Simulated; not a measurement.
Computed results, one entry a study.

Stack of Ti2CO2 MXene under W2CCl2 MXene, shifted by a third of the diagonal in a perpendicular field. The cell holds 10 atoms: 2 O, 2 Ti, 2 C, 2 Cl and 2 W. Cell: a = 3.028 Å, b = 3.028 Å, c = 31.842 Å, α = 90.0°, β = 90.0°, γ = 120.0°. Regions: layer 1: Ti2CO2 MXene, 5 atoms (2 O, 2 Ti and 1 C); layer 2: W2CCl2 MXene, 5 atoms (2 Cl, 2 W and 1 C). Vacuum lies along c. The calculation used plane-wave DFT, PBE-D4, built-in PAW (and 3 further levels or steps), with cutoff 420 eV, 18×18×1 k-mesh, smearing width 0.02585 eV, 2 layers, PAW set soft 2 in one of its runs. The gap without field is none, the work function, upper face is 4.25 eV and the step between the vacuum levels is -1.25 eV. The equivalent conductor thickness, atoms held is 15.3 Å. The equivalent conductor thickness, atoms relaxed is 15.6 Å. It took 11 runs, 6.6 min in all on 4 threads of Intel Xeon 6975P-C (Granite Rapids), shared host (the runs of this entry). The induced dipole equals that of a perfect conductor 15.27 Å thick, while the outer atoms lie 13.84 Å apart. The two faces differ: the vacuum level above lies 1.25 eV lower than the one below. The program's warnings: xc potential rough in thin density. There is no gap over 0.03 eV, with or without the field. The first relaxation ran with spin and lost its moment, and the later runs have none; other magnetic states were not tried. Spin-orbit coupling is left out, which matters for the bands of elements this heavy. The MXene's terminations sit over the metal atoms of its far layer; the site over carbon or nitrogen, which some compounds prefer, was not run.

[Hosts, paths, dates, database ids (printed as entryN), source tags and the programs' standing remarks are cut or masked in the printed files.]

[Maps of the electrostatic potential energy from the program leave out the sawtooth potential of an applied field or a dipole correction, so their vacuum need not be flat; planar profiles and work functions include it.]
